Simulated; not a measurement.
# V2CF2 monolayer: phonon inputs changed

Wanted: the effect of changed and faulty phonon settings on V2CF2 monolayer.

Main program and level: unnamed code; DFT PBE, scalar-relativistic, plane waves, PAW; PAW set soft_1.

### 1. Set-up

The cell holds 5 atoms: 1 C, 2 V and 2 F. Cell: a = 2.986 Å, b = 2.986 Å, c = 33.200 Å, α = 90.0°, β = 90.0°, γ = 120.0°. Vacuum lies along c.

### 2. Zone-centre response

The cell comes from relaxations at this level that are not shown. The zone centre comes first: it holds the modes that light can see, as far as symmetry allows. No field response is asked, since the mesh shows no gap.

input.yaml reads:

```yaml
crystal:
  lattice:
    - [2.986102731, 0.0, 0.0]
    - [-1.4930513655, 2.5860408234, 0.0]
    - [0.0, 0.0, 33.2]
  atoms:
    - { symbol: C, position: [0.0, 0.0, 0.3012048193] }
    - { symbol: V, position: [0.3333333333, 0.6666666667, 0.331912456] }
    - { symbol: V, position: [0.6666666667, 0.3333333333, 0.2704971826] }
    - { symbol: F, position: [0.6666666667, 0.3333333333, 0.3704953277] }
    - { symbol: F, position: [0.3333333333, 0.6666666667, 0.2319143109] }
  periodic: [true, true, false]
kpoints:
  mp_grid: { grid: [18, 18, 1] }
hamiltonian:
  xc: pbe
  pseudopotentials: { kind: paw, paw: { folder: soft_1 } }
scf:
  occupations: { method: methfessel_paxton, width: 0.2 }
output:
  eigenvalues: true
phonons:
  method: dfpt
```

The run is started by

```bash
$ dft run input.yaml --threads 4 --pin off --max-ram 16384MiB --backend cpu --events-out ev --progress --plain --runs-dir out
```

Numbers of over 12 decimals in the logs are rounded to 6 here.

What it wrote:

```text
Warning: crystal.symmetry: narrowed to the stabiliser of the run's FFT grids — unitary ops 12 → 6. A phonons.method: dfpt run fills in the rows of the dynamical matrix that it does not solve by its symmetry operations, which is exact only for operations that map its FFT grids onto themselves: filled in by any other, the frequencies could depend on the order in which like atoms are typed, or, by more than the grids' own error, on where the crystal sits among the grids' points. Excluded: 6 operations. The run can therefore solve more perturbations, solve them on more k-points, or both, and cost more. [rest of the remark cut]
Engine: dft, aarch64-unknown-linux-gnu
Pseudopotentials: kind: paw
Pseudopotential: C, paw, valence charge 4, recommended cutoff 420 eV (normal), soft_1/C.paw
Pseudopotential: V, paw, valence charge 13, recommended cutoff 420 eV (normal), soft_1/V.paw
Pseudopotential: F, paw, valence charge 7, recommended cutoff 420 eV (normal), soft_1/F.paw
Functional definition: PBE
  parameter kappa = 0.804
  parameter beta = 0.066725
  exchange = pbe_x(kappa = kappa, mu = beta*pi^2/3)
  correlation = pbe_c(beta = beta)
Crystal: 5 atoms, lattice volume = 256.376 Å³
Basis set: ecut = 420 eV, 4851 PW (Γ), exchange–correlation on 40×40×450 points (8 copies of the dense FFT grid, shifted against one another)
Bands: 27, of which v1, the nominal top of the filled ones, is band 22 counted from 1 (21 counted from 0)
Symmetry: 12 space group operations
k-points: 91 of 324 (irreducible under 2 space group operations, time reversal used)
Non-local potential: C, projectors of the file, l = 0: 2, l = 1: 2, l = 2: 1
Non-local potential: V, projectors of the file, l = 0: 3, l = 1: 2, l = 2: 3, l = 3: 1
Non-local potential: F, projectors of the file, l = 0: 2, l = 1: 2, l = 2: 1
PAW form: soft (Blöchl's): semilocal exchange-correlation on the pseudo side does not see the compensation charge
PAW one-centre angular grid: C, 110 points (default); XC on 64 Gauss nodes
PAW one-centre angular grid: V, 590 points (default); XC on 64 Gauss nodes
PAW one-centre angular grid: F, 110 points (default); XC on 64 Gauss nodes
Initial density: superposition of atomic densities (neutral atoms: chi_scale 0, normalization atom)
Initial wavefunctions: pseudopotential atomic-orbital guess
Functional: x = pbe(κ = 0.804, μ = 0.219515), c = pbe(β = 0.066725)
SCF iter   1: F=—  HF=-7700.319329 eV  |F-HF|=—  |Δ(HF+E_count)|=         —  Δρ=7.43e-2  dr2=2.09e1  ethr=3.10e-3  ⟨swp⟩=12.7  Hψ=17770  notcnv=0
preconditioner: auto → LDOS  [metal: Δε(μ)=0.033 eV  Ē_g=10.569 eV  σ=0.200 eV  W_gap=0.14  n_scr=20 (ndim 8)  ℏωp=12.3 eV  f_vac=0.776  D(μ)=2.00/eV (n_scr^D=12)  β→1.0]
SCF iter   2: F=—  HF=-7701.051353 eV  |F-HF|=—  |Δ(HF+E_count)|=   7.32e-1  S|Δr|=    0.00e0  Δρ=9.59e-2  dr2=2.85e1  ethr=3.10e-3  ⟨swp⟩=8.2  Hψ=24433  notcnv=0
automatic band count: the SCF goes on with 32 bands, as 27 were too few: the levels above may hold too much charge
SCF iter   3: F=—  HF=-7695.344200 eV  |F-HF|=—  |Δ(HF+E_count)|=    5.71e0  S|Δr|=    0.00e0  Δρ=1.16e-2  dr2=2.12e-1  ethr=3.10e-3  ⟨swp⟩=5.0  Hψ=8804  notcnv=0  defer=145
SCF iter   4: F=—  HF=-7695.307703 eV  |F-HF|=—  |Δ(HF+E_count)|=   3.65e-2  S|Δr|=    0.00e0  Δρ=2.40e-3  dr2=8.27e-3  ethr=4.81e-4  ⟨swp⟩=3.2  Hψ=6569  notcnv=0  defer=163
SCF iter   5: F=—  HF=-7695.309599 eV  |F-HF|=—  |Δ(HF+E_count)|=   1.90e-3  S|Δr|=    0.00e0  Δρ=1.09e-3  dr2=2.47e-3  ethr=1.88e-5  ⟨swp⟩=3.3  Hψ=5815  notcnv=0  defer=163
SCF iter   6: F=—  HF=-7695.309132 eV  |F-HF|=—  |Δ(HF+E_count)|=   4.67e-4  S|Δr|=    0.00e0  Δρ=4.19e-4  dr2=4.38e-4  ethr=5.61e-6  ⟨swp⟩=3.3  Hψ=5537  notcnv=0  defer=163
SCF iter   7: F=—  HF=-7695.309067 eV  |F-HF|=—  |Δ(HF+E_count)|=   6.44e-5  S|Δr|=    0.00e0  Δρ=5.72e-5  dr2=3.68e-6  ethr=9.94e-7  ⟨swp⟩=3.0  Hψ=5198  notcnv=0  defer=163
SCF iter   8: F=—  HF=-7695.309064 eV  |F-HF|=—  |Δ(HF+E_count)|=   2.99e-6  S|Δr|=    0.00e0  Δρ=2.26e-5  dr2=1.19e-6  ethr=8.35e-9  ⟨swp⟩=3.9  Hψ=7455  notcnv=0  defer=163
SCF iter   9: F=—  HF=-7695.309065 eV  |F-HF|=—  |Δ(HF+E_count)|=   3.21e-7  S|Δr|=    0.00e0  Δρ=6.79e-6  dr2=9.33e-8  ethr=2.70e-9  ⟨swp⟩=3.5  Hψ=5126  notcnv=0  defer=163
SCF iter  10: F=—  HF=-7695.309065 eV  |F-HF|=—  |Δ(HF+E_count)|=   1.33e-7  S|Δr|=    0.00e0  Δρ=1.00e-6  dr2=2.12e-9  ethr=2.12e-10  ⟨swp⟩=3.0  Hψ=5553  notcnv=0  defer=163
SCF iter  11: F=—  HF=-7695.309065 eV  |F-HF|=—  |Δ(HF+E_count)|=   2.29e-8  S|Δr|=    0.00e0  Δρ=1.64e-7  dr2=5.58e-11  ethr=4.82e-12  ⟨swp⟩=4.4  Hψ=7265  notcnv=0  defer=163
SCF iter  12: F=-7695.309065 eV  HF=-7695.309065 eV  |F-HF|=8.91e-11  |Δ(HF+E_count)|=  3.35e-10  S|Δr|=    0.00e0  Δρ=3.03e-8  dr2=9.63e-13  ethr=1.00e-12  ⟨swp⟩=28.2  Hψ=27403  notcnv=0
SCF 1 converged in 12 iterations: F = -7695.309065 eV  dr2 = 9.63e-13
  greatest PAW one-centre occupation: 1.000 electrons in one spin orbital (limit 2), on the V atom at site 2 (counted from 0), in its partial waves of l = 0
DFPT response loops at Γ: preconditioner auto → none (partly filled bands, converged f_vac=0.786); β = 0.50; Broyden in place of MSR1
SCF converged after 12 iterations
Stability not checked: this state was not tested for a lower state beside it, because cold or Methfessel-Paxton smearing, or corrected tetrahedra, fill the levels in a way that the test cannot read (fill_not_monotonic; see scf.lower_state_search)
Free energy (F): -7695.309065 eV
Harris-Foulkes:  -7695.309065 eV  (|F-HF|=8.91e-11)
Internal energy: -7695.309425 eV  (E = F + TS)
E sigma→0 (E₀):  -7695.309155 eV
Entropy (-TS):   0.000360 eV (0.072 meV/atom)
Fermi energy:    -5.334886 eV
--- Per-component energies (eV) ---
  E_band       = -1198.566147
  E_kinetic    = 1075.294663
  E_local      = -150502.966773  (includes V_loc(G=0)·N_el)
  E_nonlocal   = 360.381384
  E_hartree    = 74497.421987
  E_xc         = -432.191842
  E_vxc        = -548.035314  (∫ρ·V_xc dr)
  E_paw        = -2760.687302  (= ΣΔE_a)
  E_vpaw       = -578.087429  (= ΣTr[D̂ρ^β])
  E_aug_tail   = 0.003405  (compensation charges beyond the density's cutoff)
  E_ewald      = 70067.435053
  E_smearing   = 0.000360  (= −TS)
  E_closure    = 0.000000  (closes the sum)
  Σ components = -7695.309065   (vs F -7695.309065, Δ=0.00e0)
--- Band table (eV; the first three rows and the last of 91) ---
  k-point 0: bands = [... 18 lower, -9.0219, -9.0219, -6.6428, -6.6428, -5.7845, -4.7721, -4.7721, -4.5193, ... 6 higher]
  k-point 1: bands = [... 18 lower, -9.1356, -9.0572, -6.6706, -6.5860, -5.7748, -4.7971, -4.7635, -4.5249, ... 6 higher]
  k-point 2: bands = [... 18 lower, -9.4194, -9.1455, -6.7733, -6.4281, -5.7300, -4.8444, -4.7359, -4.5304, ... 6 higher]
  k-point 90: bands = [... 18 lower, -10.1889, -9.4462, -6.5701, -6.0875, -4.7356, -4.5354, -4.2815, -4.0001, ... 6 higher]
  ° read free of the cell's end (the report's vacuum.weakly_bound_levels)
--- Phonons (Γ-DFPT): 10 representative perturbations + reference, on 91 of 324 k-points (Σ response iterations 53) ---
  ASR residual: 7.338e-5 → 0.000e0 eV/Å²; symmetrization residual: 5.395e-6 eV/Å²
  The last average, over the group as it would stand without the narrowing to the FFT grids, took up to 1.861e-6 eV/Å² of the zone centre's force constants
  ASR residual per site (eV/Å²): 3.03e-5 6.15e-5 7.34e-5 1.74e-5 1.34e-5
  Γ frequencies (cm⁻¹): 0.00 0.00 0.00 197.83 197.83 219.94 219.94 272.49 272.49 292.21 453.43 525.07 634.67 759.04 759.04
  non-analytic LO–TO correction: not included (Born effective charges unavailable; polar crystals: no LO–TO splitting at Γ)
```

The job ended after 3.9 min (4 threads of Arm Neoverse V2, shared host; peak memory 2.4 GiB).

This run has no spin polarisation, although V can carry a moment.

Numbers from this step:

- gap on the k-mesh: 0 eV
- sum-rule residual before enforcement: 7.34e-5 eV/Å²
- point group: -3m
- area per atom: 1.544 Å²
- highest optical mode at the zone centre (no LO-TO term): 759.0 cm⁻¹
- lowest optical zone-centre mode: 197.8 cm⁻¹

Patterns of degenerate modes are one choice out of their space. Modes at Γ, with each element's share of the kinetic energy:

```tsv
mode	frequency (cm⁻¹)	symmetry	C %	V %	F %
1	0.0	acoustic	8	67	25
2	0.0	acoustic	8	67	25
3	0.0	acoustic	8	67	25
4	197.8	Eg	0	11	89
5	197.8	Eg	0	11	89
6	219.9	Eu	1	24	75
7	219.9	Eu	1	24	75
8	272.5	Eg	0	89	11
9	272.5	Eg	0	89	11
10	292.2	A1g	0	41	59
11	453.4	A2u	0	26	74
12	525.1	A1g	0	59	41
13	634.7	A2u	92	7	1
14	759.0	Eu	91	9	0
15	759.0	Eu	91	9	0
```

Displacements in mode 4 (197.8 cm⁻¹), the largest set to 1:
```
C1   0.00  0.00  0.00
V2  -0.21  0.19  0.00
V3   0.21 -0.19  0.00
F4  -1.00  0.91  0.00
F5   1.00 -0.91  0.00
```

Displacements in mode 15 (759.0 cm⁻¹), the largest set to 1:
```
C1   0.00  1.00  0.00
V2   0.00 -0.11  0.00
V3   0.00 -0.11  0.00
F4   0.00 -0.03  0.00
F5   0.00 -0.03  0.00
```

Before it was imposed, the acoustic sum rule was missed by 7.3e-5 eV/Å². Small misses are needed for a sound result but don't prove that mesh and cutoff are converged. The lowest optical mode is real, 198 cm⁻¹.

### 3. Response at finite wavevector

Stability and thermal properties need the whole zone. Linear response on a 4×4×1 q mesh gives force constants as far as a supercell of that size would.

input.yaml, as its differences from that of step 2:

```diff
@@ -13,3 +13,3 @@
 kpoints:
-  mp_grid: { grid: [18, 18, 1] }
+  mp_grid: { grid: [20, 20, 1] }
 hamiltonian:
@@ -23 +23,10 @@
   method: dfpt
+  qmesh: [4, 4, 1]
+  temperatures: { t_max: 1000, t_step: 50 }
+  qpath:
+    path:
+      - [0.0, 0.0, 0.0]
+      - [0.5, 0.0, 0.0]
+      - [0.33333333, 0.33333333, 0.0]
+      - [0.0, 0.0, 0.0]
+    npoints: 10
```

What it wrote:

```text
[...]
Crystal: 5 atoms, lattice volume = 256.376 Å³
Basis set: ecut = 420 eV, 4851 PW (Γ), exchange–correlation on 40×40×450 points (8 copies of the dense FFT grid, shifted against one another)
Bands: 27, of which v1, the nominal top of the filled ones, is band 22 counted from 1 (21 counted from 0)
Symmetry: 12 space group operations
k-points: 44 of 400 (irreducible under 6 space group operations, time reversal used)
[...]
SCF iter   1: F=—  HF=-7700.321081 eV  |F-HF|=—  |Δ(HF+E_count)|=         —  Δρ=7.43e-2  dr2=2.09e1  ethr=3.10e-3  ⟨swp⟩=12.7  Hψ=8640  notcnv=0
[...]
SCF iter  12: F=-7695.309497 eV  HF=-7695.309497 eV  |F-HF|=5.91e-11  |Δ(HF+E_count)|=  4.47e-10  S|Δr|=    0.00e0  Δρ=2.50e-8  dr2=1.13e-12  ethr=1.00e-12  ⟨swp⟩=28.8  Hψ=12993  notcnv=0
SCF 1 converged in 12 iterations: F = -7695.309497 eV  dr2 = 1.13e-12
[...]
phonons: the bands overlap, so this run is a metal and interpolates without the dipole-dipole term. If the crystal is really an insulator or semiconductor, its LO-TO splitting is missing
NSCF: frozen V_eff on 44 k-points
[...]
DFPT response loops at q = (0, 0, 0) (fractional): preconditioner auto → none (partly filled bands, converged f_vac=0.786); β = 0.50; Broyden in place of MSR1
[...]
SCF converged after 12 iterations
[...]
Free energy (F): -7695.309497 eV
[...]
Internal energy: -7695.311873 eV  (E = F + TS)
E sigma→0 (E₀):  -7695.310091 eV
Entropy (-TS):   0.002376 eV (0.475 meV/atom)
Fermi energy:    -5.338913 eV
[...]
--- Band table (eV; the first three rows and the last of 44) ---
  k-point 0: bands = [... 18 lower, -9.0219, -9.0219, -6.6431, -6.6431, -5.7847, -4.7725, -4.7725, -4.5197, ... 6 higher]
  k-point 1: bands = [... 18 lower, -9.1148, -9.0507, -6.6652, -6.5968, -5.7772, -4.7932, -4.7655, -4.5244, ... 6 higher]
  k-point 2: bands = [... 18 lower, -9.3548, -9.1253, -6.7458, -6.4668, -5.7431, -4.8361, -4.7434, -4.5307, ... 6 higher]
  k-point 43: bands = [... 18 lower, -10.4717, -9.3814, -6.0737, -5.6822, -5.4691, -4.4163, -4.3455, -4.0335, ... 6 higher]
  ° read free of the cell's end (the report's vacuum.weakly_bound_levels)
--- Phonons (Γ-DFPT): 10 representative perturbations + reference (Σ response iterations 48) ---
  ASR residual: 1.770e-5 → 0.000e0 eV/Å²; symmetrization residual: 6.592e-6 eV/Å²
[...]
ASR residual per site (eV/Å²): 1.77e-5 1.14e-5 1.68e-5 1.37e-5 9.15e-6
[...]
--- Phonons (arbitrary-q DFPT): 4 irreducible q on the 4×4×1 mesh ---
  q = [0.0000, 0.0000, 0.0000] (star 1, of the zone-centre solve; hermiticity 5.04e-7, symmetrization 1.08e-12, taken by the last average 7.36e-8): -0.00 -0.00 0.00 197.85 197.85 219.97 219.97 272.45 272.45 292.52 453.64 524.82 634.75 759.19 759.19
  q = [0.0000, 0.2500, 0.0000] (star 6, 15 solved perturbations on 210 of 400 k-point pairs; hermiticity 2.52e-7, symmetrization 1.60e-8, taken by the last average 4.43e-7): 97.59 102.98 166.86 203.66 216.15 226.56 238.40 255.90 263.74 325.80 417.67 425.39 638.51 762.89 763.22
[...]
q = [0.2500, 0.2500, 0.0000] (star 6, 10 solved perturbations in 3050 linear systems a pass and spin channel, the states on 400 of 400 k-point pairs; hermiticity 1.35e-7, symmetrization 6.67e-11, taken by the last average 8.91e-8): 83.18 140.09 206.14 226.87 235.52 241.96 244.63 261.92 271.23 336.11 374.27 383.45 650.57 754.29 770.87
  sum rule: each row above includes the acoustic sum rule's correction from the zone centre's row sums; it moved no ω² by more than (0.63 cm⁻¹)²
  mesh force constants: q→R imaginary residual 5.22e-18; ASR residual 1.770e-5 → 0.000e0 eV/Å²; symmetrization residual 1.421e-14 eV/Å²
  interpolated dispersion: 31 rows × 15 modes
  density of states and harmonic sums: on the 24×24×1 q-mesh, interpolated from the force constants of a 4×4×1 supercell (no non-analytic term)
  largest difference from the sums on the solved wave vectors: F 4.73e-2 eV, S 6.30e-5 and C_V 1.57e-5 eV/K
  zero-point energy: 0.318726 eV/cell   skipped modes (ω ≤ 0): 3   left out of the sums: 3.47e-4 of the cell's modes: C_V's classical limit lies that fraction below 3 k_B per atom; for a crystal, a wire or a layer, F and S can be off by more, and a phonons.interpolated_qmesh denser along its periods is the remedy for the sampling
```

The job ended after 33 min (4 threads; peak memory 5.9 GiB; 2.2 h of CPU time).

Numbers from this step:

```
sum-rule residual before enforcement                       : 1.77e-5 eV/Å²
lowest frequency on the path                               : 0 cm⁻¹
highest frequency on the path or at a solved wavevector    : 771.2 cm⁻¹
mean frequency                                             : 342.9 cm⁻¹
highest optical mode at the zone centre (no LO-TO term)    : 759.2 cm⁻¹
lowest mode on the q mesh (acoustic modes at Γ apart)      : 83.18 cm⁻¹
zero-point energy per atom                                 : 63.75 meV
heat capacity at 300 K                                     : 19.55 J/(mol atoms K)
vibrational entropy at 300 K                               : 20.34 J/(mol atoms K)
edges of the widest gap between branches, on path and mesh : 524.8, 634.1 cm⁻¹
```

Frequencies (cm⁻¹) solved at each irreducible wavevector; negative means imaginary. Frequencies by wavevector, by row:

```tsv
q in reciprocal lattice units	star	mode 1	mode 2	mode 3	mode 4	mode 13	mode 14	mode 15
0 0 0	1	0	0	0	197.8	634.8	759.2	759.2
0 0.25 0	6	97.6	103	166.9	203.7	638.5	762.9	763.2
0 -0.5 0	3	108.7	143.2	211.9	223.2	650.8	755.5	763.9
0.25 0.25 0	6	83.2	140.1	206.1	226.9	650.6	754.3	770.9
```

Symmetry leaves 4 wavevectors to solve. The lowest mode among them, the acoustic zeros apart, lies at q = (0.25, 0.25, 0) and is real, 83.2 cm⁻¹.

(Continued in part 2 of 2.)

[Logs are printed without paths, hosts, clocks, repeated set-up lines and the standing remarks that a program may print on its own settings, such as how far it seeks lower states.]

[Hosts, paths, dates, database ids (printed as entryN), source tags and the programs' standing remarks are cut or masked in the printed files.]
